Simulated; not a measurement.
# What other settings do to the phonons of TlSe3F (built on the sites of a database entry of TlIO3), part 3 of 3

Wanted: the effect of changed and faulty phonon settings on TlSe3F (built on the sites of a database entry of TlIO3).

DFT PBEsol, scalar-relativistic, plane waves, PAW.

So far, highest frequency on the path or at a solved wavevector (cm⁻¹): step 3 (phonons on a q mesh) 310.

The structure was built from a prototype and need not be the compound's stable phase.

### Step 5. Test: a typed displacement of 0.03 Å

The change under test: a typed displacement of 0.03 Å. A short step drowns in force noise and a long one picks up anharmonic terms. Against the base run the input also has finite displacements, to which this key belongs, in place of linear response, in the unit cell and no typed dielectric and Born tensors.

input.yaml

```yaml
crystal:
  lattice:
    - [3.4285232222, 1.9794570636, 2.961194869]
    - [-3.4285232222, 1.9794570636, 2.961194869]
    - [0.0, -3.9589193521, 2.9611913764]
  atoms:
    - { symbol: Tl, position: [-0.104526883, -0.104526883, -0.104526883] }
    - { symbol: F, position: [0.6268922782, 0.6268922782, 0.6268922782] }
    - { symbol: Se, position: [1.0372437745, 0.3890454202, 0.3890454202] }
    - { symbol: Se, position: [0.3890454202, 1.0372437745, 0.3890454202] }
    - { symbol: Se, position: [0.3890454202, 0.3890454202, 1.0372437745] }
kpoints:
  mp_grid: { grid: [6, 6, 6] }
hamiltonian:
  xc: pbesol
scf:
  occupations: { method: fixed }
output:
  eigenvalues: true
phonons:
  method: fd
  supercell: [1, 1, 1]
  amplitude: 0.03
```

On the command line:

```bash
> dft run input.yaml --threads 8 --pin off --max-ram 14336MiB --backend cpu --events-out ev --progress --plain --runs-dir out
```

Numbers of over 12 decimals in the logs are rounded to 6 here.

The program printed:

```text
[...]
Crystal: 5 atoms, lattice volume = 120.579 Å³
Basis set: ecut = 420 eV, 2361 PW (Γ), exchange–correlation on 72×72×72 points (8 copies of the dense FFT grid, shifted against one another)
Bands: 41, of which v1, the nominal top of the filled ones, is band 34 counted from 1 (33 counted from 0)
Symmetry: 6 space group operations
k-points: 32 of 216 (time reversal used)
[...]
SCF iter   1: F=—  HF=-28367.598278 eV  |F-HF|=—  |Δ(HF+E_count)|=         —  Δρ=1.22e-2  dr2=1.63e-1  ethr=1.77e-3  ⟨swp⟩=5.0  Hψ=4509  notcnv=0  defer=145
[...]
SCF iter   9: F=-28367.560337 eV  HF=-28367.560337 eV  |F-HF|=1.27e-10  |Δ(HF+E_count)|=   5.89e-9  Δρ=5.09e-7  dr2=4.23e-10  ethr=1.47e-12  ⟨swp⟩=9.9  Hψ=6360  notcnv=0
SCF 1 converged in 9 iterations: F = -28367.560337 eV  dr2 = 4.23e-10
[...]
Symmetry: 2 space group operations
k-points: 68 of 216 (time reversal used)
[...]
iter 1 solved again at ethr=1.20e-5 eV; its pass at ethr=3.10e-3 eV (dr2=8.16e-3 eV) is discarded
[...]
SCF iter  10: F=-28367.559597 eV  HF=-28367.559597 eV  |F-HF|=2.55e-11  |Δ(HF+E_count)|=  1.06e-10  Δρ=1.03e-7  dr2=1.84e-11  ethr=1.00e-12  ⟨swp⟩=4.1  Hψ=10038  notcnv=0
SCF 2 converged in 10 iterations: F = -28367.559597 eV  dr2 = 1.84e-11
[...]
SCF iter   8: F=-28367.559567 eV  HF=-28367.559567 eV  |F-HF|=7.28e-12  |Δ(HF+E_count)|=  2.55e-11  Δρ=1.19e-7  dr2=1.50e-11  ethr=1.00e-12  ⟨swp⟩=4.0  Hψ=9988  notcnv=0
SCF 3 converged in 8 iterations: F = -28367.559567 eV  dr2 = 1.50e-11
[...]
SCF iter   1: F=—  HF=-28367.561138 eV  |F-HF|=—  |Δ(HF+E_count)|=         —  Δρ=1.46e-3  dr2=4.76e-3  ethr=4.30e-6  ⟨swp⟩=2.0  Hψ=11327  notcnv=0  defer=324
eigensolver tolerance schedule calibrated: the retry pair's looser diagonalisation under-reported the residual by θ = 0.39 (0.14/decade); ethr = c·dr2/N_el runs at the constant in force after the calibration composes with the one it found (an armed cap, an earlier calibration), c = 5.5e-2
[...]
SCF iter   2: F=—  HF=-28367.559817 eV  |F-HF|=—  |Δ(HF+E_count)|=   1.32e-3  Δρ=5.08e-4  dr2=5.89e-4  ethr=3.84e-6  ⟨swp⟩=2.0  Hψ=3876  notcnv=0  defer=340
[...]
SCF iter   9: F=-28367.559681 eV  HF=-28367.559681 eV  |F-HF|=1.82e-11  |Δ(HF+E_count)|=  8.22e-10  Δρ=2.13e-7  dr2=8.71e-11  ethr=1.00e-12  ⟨swp⟩=4.2  Hψ=10090  notcnv=0
SCF 4 converged in 9 iterations: F = -28367.559681 eV  dr2 = 8.71e-11
[...]
SCF iter   7: F=-28367.559707 eV  HF=-28367.559707 eV  |F-HF|=1.46e-11  |Δ(HF+E_count)|=  5.82e-11  Δρ=1.68e-7  dr2=5.24e-11  ethr=1.00e-12  ⟨swp⟩=3.0  Hψ=10958  notcnv=0
SCF 5 converged in 7 iterations: F = -28367.559707 eV  dr2 = 5.24e-11
[...]
SCF iter   9: F=-28367.555145 eV  HF=-28367.555145 eV  |F-HF|=6.91e-11  |Δ(HF+E_count)|=  7.82e-10  Δρ=2.29e-7  dr2=8.98e-11  ethr=1.00e-12  ⟨swp⟩=3.0  Hψ=11255  notcnv=0
SCF 6 converged in 9 iterations: F = -28367.555145 eV  dr2 = 8.98e-11
[...]
SCF iter   7: F=-28367.555594 eV  HF=-28367.555594 eV  |F-HF|=1.82e-11  |Δ(HF+E_count)|=  1.35e-10  Δρ=1.23e-7  dr2=2.28e-11  ethr=1.00e-12  ⟨swp⟩=4.0  Hψ=10025  notcnv=0
SCF 7 converged in 7 iterations: F = -28367.555594 eV  dr2 = 2.28e-11
Symmetry: 1 space group operations
k-points: 112 of 216 (time reversal used)
[...]
SCF iter   9: F=-28367.559121 eV  HF=-28367.559121 eV  |F-HF|=1.09e-11  |Δ(HF+E_count)|=  3.24e-10  Δρ=1.73e-7  dr2=3.72e-11  ethr=1.00e-12  ⟨swp⟩=3.5  Hψ=20300  notcnv=0
SCF 8 converged in 9 iterations: F = -28367.559121 eV  dr2 = 3.72e-11
[...]
SCF iter   7: F=-28367.559142 eV  HF=-28367.559142 eV  |F-HF|=5.09e-11  |Δ(HF+E_count)|=  3.75e-10  Δρ=2.10e-7  dr2=6.03e-11  ethr=1.00e-12  ⟨swp⟩=4.0  Hψ=16469  notcnv=0
SCF 9 converged in 7 iterations: F = -28367.559142 eV  dr2 = 6.03e-11
SCF converged after 9 iterations
Free energy (F): -28367.560337 eV
[...]
Internal energy: -28367.560337 eV  (E = F + TS)
E sigma→0 (E₀):  -28367.560337 eV
Fermi energy:    7.250300 eV
[...]
--- Forces (eV/Å), atoms counted from 1 ---
  atom   1  Tl    -0.00000000    -0.00000000     0.00002579
  atom   2  F      0.00000000     0.00000000    -0.00001320
  atom   3  Se     0.00018397     0.00010621    -0.00000487
  atom   4  Se    -0.00018397     0.00010621    -0.00000487
  atom   5  Se     0.00000000    -0.00021243    -0.00000487
  max |Σ_I F_I| component: 2.02e-6 eV/Å
--- Band table (eV; the first three rows and the last of 32) ---
  k-point 0: bands = [... 30 lower, 4.1261, 5.1715, 5.9349, 5.9349, 7.6674, 9.1724, 9.1724, 12.3355, ... 3 higher]
  k-point 1: bands = [... 30 lower, 4.4810, 5.1154, 5.7807, 6.1211, 7.6631, 9.2238, 9.2249, 11.5861, ... 3 higher]
  k-point 2: bands = [... 30 lower, 4.6363, 5.2491, 5.5542, 6.4898, 7.5838, 9.2457, 9.3023, 10.6822, ... 3 higher]
  k-point 31: bands = [... 30 lower, 4.3802, 4.9185, 7.2503, 7.2503, 8.7328, 9.3882, 9.3882, 11.5890, ... 3 higher]
--- Phonons: 8 displaced members + reference (amplitude 0.03 Å, Σ member SCF iterations 66) ---
  symmetry images taken by strict's conditions (phonons.symmetry_images: auto; settled by no image being taken that strict refuses)
  ASR residual: 6.420e-3 → 0.000e0 eV/Å²; symmetrization residual: 3.333e-3 eV/Å²
  largest component of a force at the reference: 2.1e-4 eV/Å
  ASR residual per site (eV/Å²): 9.06e-4 1.14e-3 4.89e-3 4.89e-3 6.42e-3
[...]
```

Elapsed: 11 s, on 8 threads of AMD EPYC 9R45, shared host; peak memory 0.88 GiB; 79 s of CPU time.

Numbers from this step:

```
sum-rule residual before enforcement                    : 0.006420 eV/Å²
highest optical mode at the zone centre (no LO-TO term) : 296.8 cm⁻¹
lowest optical zone-centre mode                         : 18.6 cm⁻¹
```

Without the LO-TO term. Patterns of degenerate modes are one choice out of their space. The modes at Γ (shares of kinetic energy by element, %):

| mode | frequency (cm⁻¹) | symmetry | Tl % | F % | Se % |
| --- | --- | --- | --- | --- | --- |
| 1 | 0.0 | acoustic | 44 | 4 | 51 |
| 2 | 0.0 | acoustic | 44 | 4 | 51 |
| 3 | 0.0 | acoustic | 44 | 4 | 51 |
| 4 | 18.6 | E | 10 | 45 | 45 |
| 5 | 18.6 | E | 10 | 45 | 45 |
| 6 | 42.2 | A2 | 0 | 0 | 100 |
| 7 | 45.6 | A1 | 51 | 1 | 48 |
| 8 | 45.9 | E | 45 | 1 | 53 |
| 9 | 45.9 | E | 45 | 1 | 53 |
| 10 | 96.2 | E | 0 | 40 | 60 |
| 11 | 96.2 | E | 0 | 40 | 60 |
| 12 | 194.3 | E | 0 | 9 | 91 |
| 13 | 194.3 | E | 0 | 9 | 91 |
| 14 | 237.4 | A1 | 4 | 83 | 13 |
| 15 | 296.8 | A1 | 1 | 12 | 88 |

With finite displacements and a typed displacement of 0.03 Å in place of linear response, the modes at Γ move by up to 0.3 cm⁻¹.

### Step 6. Summary of results

```
highest optical mode at the zone centre (no LO-TO term), base                           : 297 cm⁻¹
lowest optical zone-centre mode, base                                                   : 18.9 cm⁻¹
highest optical mode at the zone centre (no LO-TO term), a typed displacement of 0.03 Å : 297 cm⁻¹
lowest optical zone-centre mode, a typed displacement of 0.03 Å                         : 18.6 cm⁻¹
```

In words: With the unrelaxed cell the run ended with an error: phonons at the unrelaxed input cell. With finite displacements and a typed displacement of 0.03 Å in place of linear response, the modes at Γ move by up to 0.3 cm⁻¹. The base run itself has imaginary modes: it ran to its end, but the structure is not a minimum. With the field response the log warns that the k mesh is coarse for the force constants too, so the frequencies may not be converged. The program warns that the interpolation holds no quadrupole term, so branches close to Γ can be off in this crystal. Spin-orbit coupling is left out, which can matter for the heavy elements here. The starting cell was built on a prototype and not taken from a measurement, so the phase need not exist. These are harmonic frequencies at zero temperature: anharmonic shifts, linewidths and thermal expansion are left out.

[Logs are printed without paths, hosts, clocks, repeated set-up lines and the standing remarks that a program may print on its own settings, such as how far it seeks lower states.]

[Hosts, paths, dates, database ids (printed as entryN), source tags and the programs' standing remarks are cut or masked in the printed files.]
